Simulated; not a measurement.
# BAs monolayer: modes against uniaxial strain along a, the zigzag direction, with the width clamped

Aim: how do the optical modes of BAs monolayer shift and split under this strain?

Calculated with an electronic-structure code; DFT PBE, scalar-relativistic, plane waves, PAW; PAW set soft_1.

## 1. The structure

The cell holds 2 atoms: 1 B and 1 As. Its edges and angles: a = 3.390 Å, b = 3.390 Å, c = 23.800 Å, α = 90.0°, β = 90.0°, γ = 120.0°. Vacuum lies along c. The height across the vacuum is the one that the program set for its solve, not the one typed.

## 2. Bringing the structure to rest

The cell and atoms are relaxed, since residual forces and stress would shift the frequencies. The program lengthens the typed cell of 20.0 Å along the normal to 23.8 Å, as its cut-off of the electrostatics needs, and moves no atom.

input.yaml reads:

```yaml
crystal:
  lattice:
    - [3.39, 0.0, 0.0]
    - [-1.695, 2.93583, 0.0]
    - [0.0, 0.0, 20.0]
  atoms:
    - { symbol: B, position: [0.333333, 0.666667, 0.5] }
    - { symbol: As, position: [0.666667, 0.333333, 0.5] }
  periodic: [true, true, false]
kpoints:
  mp_grid: { grid: [9, 9, 1] }
hamiltonian:
  xc: pbe
  pseudopotentials: { kind: paw, paw: { folder: soft_1 } }
scf:
  occupations: { method: gaussian, width: 0.02 }
output:
  forces: true
  stress: true
  eigenvalues: true
  write_density: true
  write_potential: true
  elf: true
  volumetric_format: npy
relax:
  adjacent_minimum: "off"
  f_tol: 0.005
  max_steps: 80
  cell: { stress_2d_tol: 0.02 }
```

Started as:

```sh
dft run input.yaml --threads 4 --pin off --max-ram 16384MiB --backend cpu --events-out ev --progress --plain --runs-dir out
```

Numbers of over 12 decimals in the logs are rounded to 6 here.

The log of the run:

```text
Warning: crystal.periodic: the lattice vector that does not repeat stood 0.000° off the slab's normal, 20.000 Å along it as the deck builds it. The run solves the slab on a vector along the normal, 23.800 Å long, with every atom where it was (on the deck's vector they left 20.00 Å outside them, and the widest stretch free of ions among them is 0.00 Å). A fractional position that the run reports is one of the run's ce [...]
Warning: the atoms were moved onto the symmetric positions of the space group found under crystal.symmetry.tolerance 1.0e-5 (fractional; no operation is sought that the atoms, as they stand in a round, miss by more than twice it, and no atom is moved by as much as it), and the run uses the moved positions. Before a round's move an operation carried an atom to 3.39e-6 Å from where it should land, the largest such dist [...]
crystal.periodic: the lattice vector that does not repeat stood 0.000° off the slab's normal, 20.000 Å along it as the deck builds it. The run solves the slab on a vector along the normal, 23.800 Å long, with every atom where it was (on the deck's vector they left 20.00 Å outside them, and the widest stretch free of ions among them is 0.00 Å). A fractional position that the run reports is one of the run's cell, which [...]
Engine: dft, aarch64-unknown-linux-gnu
Pseudopotentials: kind: paw
Pseudopotential: B, paw, valence charge 3, recommended cutoff 420 eV (normal), soft_1/B.paw
Pseudopotential: As, paw, valence charge 15, recommended cutoff 420 eV (normal), soft_1/As.paw
Functional definition: PBE
  parameter kappa = 0.804
  parameter beta = 0.066725
  exchange = pbe_x(kappa = kappa, mu = beta*pi^2/3)
  correlation = pbe_c(beta = beta)
Crystal: 2 atoms, lattice volume = 236.869 Å³
Basis set: ecut = 420 eV, 4663 PW (Γ), exchange–correlation on 48×48×320 points (8 copies of the dense FFT grid, shifted against one another)
Bands: 13, of which v1, the nominal top of the filled ones, is band 9 counted from 1 (8 counted from 0)
Symmetry: 12 space group operations
Space group: P-6m2 (ITA 187), of the structure as read, at distance tolerance 6.2e-5 Å
k-points: 12 of 81 (time reversal used)
Non-local potential: B, projectors of the file, l = 0: 2, l = 1: 2, l = 2: 1
Non-local potential: As, projectors of the file, l = 0: 2, l = 1: 2, l = 2: 3, l = 3: 1
PAW form: soft (Blöchl's): semilocal exchange-correlation on the pseudo side does not see the compensation charge
PAW one-centre angular grid: B, 110 points (default); XC on 64 Gauss nodes
PAW one-centre angular grid: As, 590 points (default); XC on 64 Gauss nodes
Initial density: superposition of atomic densities (neutral atoms: chi_scale 0, normalization atom)
Initial wavefunctions: pseudopotential atomic-orbital guess
Functional: x = pbe(κ = 0.804, μ = 0.219515), c = pbe(β = 0.066725)
SCF iter   1: F=—  HF=-5011.979485 eV  |F-HF|=—  |Δ(HF+E_count)|=         —  Δρ=2.62e-2  dr2=2.31e0  ethr=3.10e-3  ⟨swp⟩=9.6  Hψ=1274  notcnv=0
preconditioner: auto → none  [insulator: Δε(μ)=0.163 eV  Ē_g=11.514 eV  σ=0.020 eV  W_gap=1.00  n_scr=12 (ndim 8)  ℏωp=6.8 eV  f_vac=0.792  D(μ)=0.00/eV (n_scr^D=0)  ε∞_Penn≈1.4]
SCF iter   2: F=—  HF=-5011.458725 eV  |F-HF|=—  |Δ(HF+E_count)|=   5.21e-1  Δρ=1.28e-2  dr2=4.43e-1  ethr=3.10e-3  ⟨swp⟩=4.2  Hψ=433  notcnv=0
SCF iter   3: F=—  HF=-5011.353654 eV  |F-HF|=—  |Δ(HF+E_count)|=   1.05e-1  Δρ=5.09e-3  dr2=3.75e-2  ethr=2.46e-3  ⟨swp⟩=2.8  Hψ=305  notcnv=0
SCF iter   4: F=—  HF=-5011.348234 eV  |F-HF|=—  |Δ(HF+E_count)|=   5.42e-3  Δρ=1.17e-3  dr2=2.16e-3  ethr=2.08e-4  ⟨swp⟩=3.8  Hψ=355  notcnv=0
SCF iter   5: F=—  HF=-5011.348056 eV  |F-HF|=—  |Δ(HF+E_count)|=   1.78e-4  Δρ=2.01e-4  dr2=6.06e-5  ethr=1.20e-5  ⟨swp⟩=3.2  Hψ=364  notcnv=0
SCF iter   6: F=—  HF=-5011.348059 eV  |F-HF|=—  |Δ(HF+E_count)|=   2.77e-6  Δρ=3.09e-5  dr2=1.11e-6  ethr=3.36e-7  ⟨swp⟩=2.9  Hψ=235  notcnv=0
iter 7 did not close the SCF: its close was put off until two iterations running show no level that it waits for move by more than its bar (scf_convergence_deferred on its scf_iter line)
SCF iter   7: F=-5011.348060 eV  HF=-5011.348060 eV  |F-HF|=5.40e-8  |Δ(HF+E_count)|=   1.33e-6  Δρ=5.92e-6  dr2=9.35e-8  ethr=5.56e-10  ⟨swp⟩=17.7  Hψ=1835  notcnv=0
SCF iter   8: F=-5011.348060 eV  HF=-5011.348060 eV  |F-HF|=2.69e-10  |Δ(HF+E_count)|=   4.86e-9  Δρ=2.89e-7  dr2=1.50e-10  ethr=5.20e-10  ⟨swp⟩=8.6  Hψ=1054  notcnv=0
SCF 1 converged in 8 iterations: F = -5011.348060 eV  dr2 = 1.50e-10
  greatest PAW one-centre occupation: 0.999 electrons in one spin orbital (limit 2), on the As atom at site 1 (counted from 0), in its partial waves of l = 2
relax step   1: F+E_penalty+E_count = -5011.34806023 eV  Δ(F+E_penalty+E_count) = +0.000e0 eV  max|allowed force component| = 1.839e-16 eV/Å  Δτ_max = 0.0000 Å  P = -0.260 N/m  Ω = 236.869 Å³  fix = [c, alpha, beta]  reactions: c -0.000 N/m  (8 SCF iters, dr2 threshold 1.00e-7 eV, accepted)
Crystal: 2 atoms, lattice volume = 236.437 Å³
Basis set: ecut = 420 eV, 4651 PW (Γ), exchange–correlation on 48×48×320 points (8 copies of the dense FFT grid, shifted against one another)
Initial density: handed on by an earlier stage of this run
Initial wavefunctions: those handed on with the density
iter 1 solved again at ethr=4.54e-7 eV; its pass at ethr=3.10e-3 eV (dr2=8.17e-5 eV) is discarded
SCF iter   1: F=—  HF=-5011.348328 eV  |F-HF|=—  |Δ(HF+E_count)|=         —  Δρ=1.40e-4  dr2=8.08e-5  ethr=4.54e-7  ⟨swp⟩=2.6  Hψ=1129  notcnv=0
preconditioner: auto → none  [insulator: Δε(μ)=0.750 eV  Ē_g=10.963 eV  σ=0.020 eV  W_gap=1.00  n_scr=12 (ndim 8)  ℏωp=6.8 eV  f_vac=0.806  D(μ)=0.00/eV (n_scr^D=0)  ε∞_Penn≈1.4]
SCF iter   2: F=—  HF=-5011.348299 eV  |F-HF|=—  |Δ(HF+E_count)|=   2.85e-5  Δρ=5.20e-5  dr2=8.54e-6  ethr=4.49e-7  ⟨swp⟩=2.2  Hψ=203  notcnv=0
SCF iter   3: F=—  HF=-5011.348297 eV  |F-HF|=—  |Δ(HF+E_count)|=   2.20e-6  Δρ=1.55e-5  dr2=5.39e-7  ethr=4.75e-8  ⟨swp⟩=2.9  Hψ=218  notcnv=0
SCF iter   4: F=-5011.348297 eV  HF=-5011.348297 eV  |F-HF|=4.89e-9  |Δ(HF+E_count)|=   7.91e-8  Δρ=4.69e-6  dr2=3.87e-8  ethr=9.37e-10  ⟨swp⟩=15.4  Hψ=1416  notcnv=0
SCF 2 converged in 4 iterations: F = -5011.348297 eV  dr2 = 3.87e-8
  Residual-converged pass: ⟨swp⟩=1.0  Hψ=204  notcnv=0  max |occ|·‖R‖ = 6.9e-9 eV (tolerance 1.0e-8 eV)  dr2=3.87e-8  dr2_onsite=8.41e-9  max |Δocc| = 7.2e-165
relax step   2: F+E_penalty+E_count = -5011.34829699 eV  Δ(F+E_penalty+E_count) = -2.368e-4 eV  max|allowed force component| = 3.308e-16 eV/Å  Δτ_max = 0.0000 Å  P = -0.115 N/m  Ω = 236.437 Å³  energy of the carried Pulay correction = +2.458e-5 eV  fix = [c, alpha, beta]  reactions: c -0.000 N/m  (4 SCF iters, dr2 threshold 1.69e-7 eV, accepted)
Crystal: 2 atoms, lattice volume = 236.096 Å³
iter 1 solved again at ethr=2.83e-7 eV; its pass at ethr=3.10e-3 eV (dr2=5.10e-5 eV) is discarded
SCF iter   1: F=—  HF=-5011.348395 eV  |F-HF|=—  |Δ(HF+E_count)|=         —  Δρ=1.12e-4  dr2=5.09e-5  ethr=2.83e-7  ⟨swp⟩=2.6  Hψ=1129  notcnv=0
preconditioner: auto → none  [insulator: Δε(μ)=0.750 eV  Ē_g=10.971 eV  σ=0.020 eV  W_gap=1.00  n_scr=12 (ndim 8)  ℏωp=6.8 eV  f_vac=0.806  D(μ)=0.00/eV (n_scr^D=0)  ε∞_Penn≈1.4]
SCF iter   2: F=—  HF=-5011.348376 eV  |F-HF|=—  |Δ(HF+E_count)|=   1.84e-5  Δρ=4.18e-5  dr2=5.34e-6  ethr=2.83e-7  ⟨swp⟩=2.3  Hψ=204  notcnv=0
SCF iter   3: F=—  HF=-5011.348368 eV  |F-HF|=—  |Δ(HF+E_count)|=   8.23e-6  Δρ=1.32e-5  dr2=3.67e-7  ethr=2.97e-8  ⟨swp⟩=3.0  Hψ=221  notcnv=0
SCF iter   4: F=-5011.348368 eV  HF=-5011.348368 eV  |F-HF|=4.98e-9  |Δ(HF+E_count)|=   3.25e-8  Δρ=4.01e-6  dr2=2.80e-8  ethr=1.83e-10  ⟨swp⟩=15.0  Hψ=1373  notcnv=0
SCF 3 converged in 4 iterations: F = -5011.348368 eV  dr2 = 2.80e-8
relax step   3: F+E_penalty+E_count = -5011.34836784 eV  Δ(F+E_penalty+E_count) = -7.085e-5 eV  max|allowed force component| = 2.567e-16 eV/Å  Δτ_max = 0.0000 Å  P = +0.001 N/m  Ω = 236.096 Å³  energy of the carried Pulay correction = +4.406e-5 eV  fix = [c, alpha, beta]  reactions: c +0.000 N/m  (4 SCF iters, dr2 threshold 3.30e-8 eV, accepted)
Initial wavefunctions: pseudopotential atomic-orbital guess (no wavefunctions were taken with the density)
iter 1 solved again at ethr=1.37e-7 eV; its pass at ethr=3.10e-3 eV (dr2=2.46e-5 eV) is discarded
SCF iter   1: F=—  HF=-5011.348339 eV  |F-HF|=—  |Δ(HF+E_count)|=         —  Δρ=4.58e-6  dr2=2.96e-8  ethr=1.37e-7  ⟨swp⟩=5.8  Hψ=1895  notcnv=0
preconditioner: auto → none  [insulator: Δε(μ)=0.755 eV  Ē_g=10.968 eV  σ=0.020 eV  W_gap=1.00  n_scr=12 (ndim 8)  ℏωp=6.8 eV  f_vac=0.806  D(μ)=0.00/eV (n_scr^D=0)  ε∞_Penn≈1.4]
SCF iter   2: F=—  HF=-5011.348326 eV  |F-HF|=—  |Δ(HF+E_count)|=   1.31e-5  Δρ=2.39e-6  dr2=8.39e-9  ethr=1.65e-10  ⟨swp⟩=4.2  Hψ=403  notcnv=0
SCF iter   3: F=—  HF=-5011.348326 eV  |F-HF|=—  |Δ(HF+E_count)|=   3.54e-9  Δρ=1.05e-6  dr2=2.01e-9  ethr=4.66e-11  ⟨swp⟩=2.2  Hψ=200  notcnv=0
SCF iter   4: F=—  HF=-5011.348326 eV  |F-HF|=—  |Δ(HF+E_count)|=  7.28e-10  Δρ=1.57e-7  dr2=3.85e-11  ethr=1.12e-11  ⟨swp⟩=2.8  Hψ=227  notcnv=0
SCF iter   5: F=-5011.348326 eV  HF=-5011.348326 eV  |F-HF|=6.37e-12  |Δ(HF+E_count)|=  8.19e-12  Δρ=5.07e-8  dr2=3.05e-12  ethr=1.00e-12  ⟨swp⟩=8.7  Hψ=1059  notcnv=0
SCF 4 converged in 5 iterations: F = -5011.348326 eV  dr2 = 3.05e-12
relax step   4: F+E_penalty+E_count = -5011.34832619 eV  Δ(F+E_penalty+E_count) = +4.165e-5 eV  max|allowed force component| = 2.567e-16 eV/Å  Δτ_max = 0.0000 Å  P = -0.000 N/m  Ω = 236.096 Å³  fix = [c, alpha, beta]  reactions: c -0.000 N/m  stress off target by 2.12e-4 N/m on what of the cell is left free  SCF on the basis re-selected at this cell (its energy is not comparable with the rows above)  (5 SCF iters)
basis re-selected at this cell: Δ(F+E_penalty+E_count) = +4.165e-5 eV, ΔP = -0.001 N/m vs the last step (what re-selecting the basis moved, of the pressure what is left beyond the Pulay correction that the steps carried, after the strain that the cell walked since its last selection, with what the two solves' SCF thresholds leave and, on support functions, any second-order correction that the steps lacked; it is no m [...]
SCF converged after 5 iterations
Free energy (F): -5011.348326 eV
Harris-Foulkes:  -5011.348326 eV  (|F-HF|=6.37e-12)
Internal energy: -5011.348326 eV  (E = F + TS)
E sigma→0 (E₀):  -5011.348326 eV
Fermi energy:    -4.530858 eV
--- Per-component energies (eV) ---
  E_band       = -491.883515
  E_kinetic    = 144.127967
  E_local      = -17926.405050  (includes V_loc(G=0)·N_el)
  E_nonlocal   = -384.087625
  E_hartree    = 8950.260626
  E_xc         = -101.646212
  E_vxc        = -110.235849  (∫ρ·V_xc dr)
  E_paw        = -2092.202769  (= ΣΔE_a)
  E_vpaw       = -115.804137  (= ΣTr[D̂ρ^β])
  E_aug_tail   = 0.000001  (compensation charges beyond the density's cutoff)
  E_ewald      = 6398.604736
  E_smearing   = -0.000000  (= −TS)
  E_closure    = 0.000000  (closes the sum)
  Σ components = -5011.348326   (vs F -5011.348326, Δ=0.00e0)
--- Forces (eV/Å), atoms counted from 1 ---
  atom   1  B     -0.00000000    -0.00000000     0.00000000
  atom   2  As    -0.00000000    -0.00000000     0.00000000
  max |Σ_I F_I| component: 5.23e-16 eV/Å
--- 2D stress c σ (N/m, compression-positive) ---
       -0.000212      -0.000000       0.000000
        0.000000      -0.000212       0.000000
        0.000000       0.000000       0.000000
  P = ½ c Tr σ = -0.0002 N/m
--- Band table (eV; the first three rows and the last of 12) ---
  k-point 0: bands = [... 5 lower, -18.7266, -8.8248, -6.4434, -6.4434, -1.3031 (-1.3032°), -1.1161 (-1.1162°), -0.2618, -0.0914]
  k-point 1: bands = [... 5 lower, -18.5566, -8.6319, -7.4924, -6.7965, -1.1074 (-1.1075°), -0.9687 (-0.9688°), -0.0538, 0.4668]
  k-point 2: bands = [... 5 lower, -18.0584, -9.4844, -8.0640, -7.5000, -1.5593, -0.4188 (-0.4189°), 0.2050, 0.6517]
  k-point 11: bands = [... 5 lower, -15.8433, -12.7974, -10.8887, -4.9085, -4.1533, 1.5115, 1.6924, 3.5698]
  ° read free of the cell's end (the report's vacuum.weakly_bound_levels)
--- Relaxed structure (3 steps of the walk, 3 accepted, 1 SCFs on fresh bases) ---
  F+E_penalty+E_count = -5011.34832619 eV   max|allowed force component| = 2.567e-16 eV/Å   (the final SCF, on the basis selected at the relaxed cell)
  cell:  # Å, volume = 236.0959 Å³
    - [3.384468, 0.0, 0.0]
    - [-1.692234, 2.931036, 0.0]
    - [0.0, 0.0, 23.8]
  atoms:
    - { symbol: B, position: [0.333333, 0.666667, 0.420168] }
    - { symbol: As, position: [0.666667, 0.333333, 0.420168] }
```

Elapsed: 4.1 s, on 4 threads of Arm Neoverse V2, shared host; peak memory 0.47 GiB.

The steps of the relaxation:

```
step  energy less that of the first step (eV)  largest force component (eV/Å)  volume (Å³)
   1                                   0.0000                          0.0000       236.87
   2                                  -0.0002                          0.0000       236.44
   3                                  -0.0003                          0.0000       236.10
  4*                                  -0.0003                          0.0000       236.10
```

Relaxation steps marked * repeat the geometry before them on a plane-wave basis chosen anew for their cell, so energy and pressure can jump there.

Forces are held to the 12 operations that the run works with; a distortion that breaks them can't arise in this run.

```
cell as run  before  after  change
      a (Å)   3.390  3.384  -0.2 %
      b (Å)   3.390  3.384  -0.2 %
```

Final coordinates:

```xyz
2
Lattice="3.3845 0.0000 0.0000 -1.6922 2.9310 0.0000 0.0000 0.0000 23.8000" Properties=species:S:1:pos:R:3
B     0.0000    1.9540   10.0000
As    1.6922    0.9770   10.0000
```

Numbers from this step:

```yaml
gap_on_the_k_mesh: 0.7552 eV
area_per_atom: 4.96 Å²
```

Electrostatic potential energy in the ab plane at fractional z = 0.420, with atoms of B and As within 0.2 Å of it. With pseudopotentials it is smooth inside the atoms' cores, unlike the true potential.

Ten even steps from '0' (-47 eV) to '9' (17 eV):
```
66666655555666666
66666543345666666
66665310135666666
66652000025666666
66530000035665555
55410000145544444
45300000354333333
45310013543345433
45432345434677643
45555554347999743
56666653369999633
66666643479997434
66666543579975345
66666543467643456
66666543344334566
66666543333345666
66666654444566666
```
Columns run along a (3.4 Å; values clipped at the 3rd and 97th percentile), rows up along b (3.4 Å). Atoms in or near the plane, at fractional coordinates: B at (0.33, 0.67), As at (0.67, 0.33).

ELF in the ab plane at fractional z = 0.420, with atoms of B and As within 0.2 Å of it. It is the smooth field of the valence electrons, not physical close to the nuclei.

Ten even steps from '0' (0.00) to '9' (0.90):
```
00135799999753100
01246899998642100
23456666666543211
45665211256654333
67862000268765445
89961001699865557
99961016999765567
99962269998643468
99965699986311368
99866899862000268
87656787630000367
65445666410001466
43234555310013555
21123455432345543
00013456666665431
00013577888765310
00024689999864200
```
Columns run along a (3.4 Å), rows up along b (3.4 Å). Atoms in or near the plane, at fractional coordinates: B at (0.33, 0.67), As at (0.67, 0.33).

Valence density in the ab plane at fractional z = 0.420, with atoms of B and As within 0.2 Å of it. It is the smooth field of the valence electrons, not physical close to the nuclei.

Ten steps, logarithmic in the rise over the least value, from '_' (0 e/Å³) to '@' (41 e/Å³):
```
__________....::::::....__________
________....::::::::....__________
______......::::::......__________
____......::::::::......__________
........::......::................
....::::::....::::::..............
::::::::::..::::::::::::::::::::::
::::::::::::::::::::::::======::::
::::::......::::::::--++####++--::
::............::::--**%%@@%%**--::
..............::::++%%@@@@%%++::::
..________....::==##@@@@@@##==::..
__________....::==##%%%%##==::....
__________....::==++**++==::....__
__________....::::----::::....____
__________....::::::::::....______
__________....::::::::....________
```
Columns run along a (3.4 Å), rows up along b (3.4 Å). Atoms in or near the plane, at fractional coordinates: B at (0.33, 0.67), As at (0.67, 0.33).

[end of part 1 of 3]

[Logs are printed without paths, hosts, clocks, repeated set-up lines and the standing remarks that a program may print on its own settings, such as how far it seeks lower states.]

[Hosts, paths, dates, database ids (printed as entryN), source tags and the programs' standing remarks are cut or masked in the printed files.]
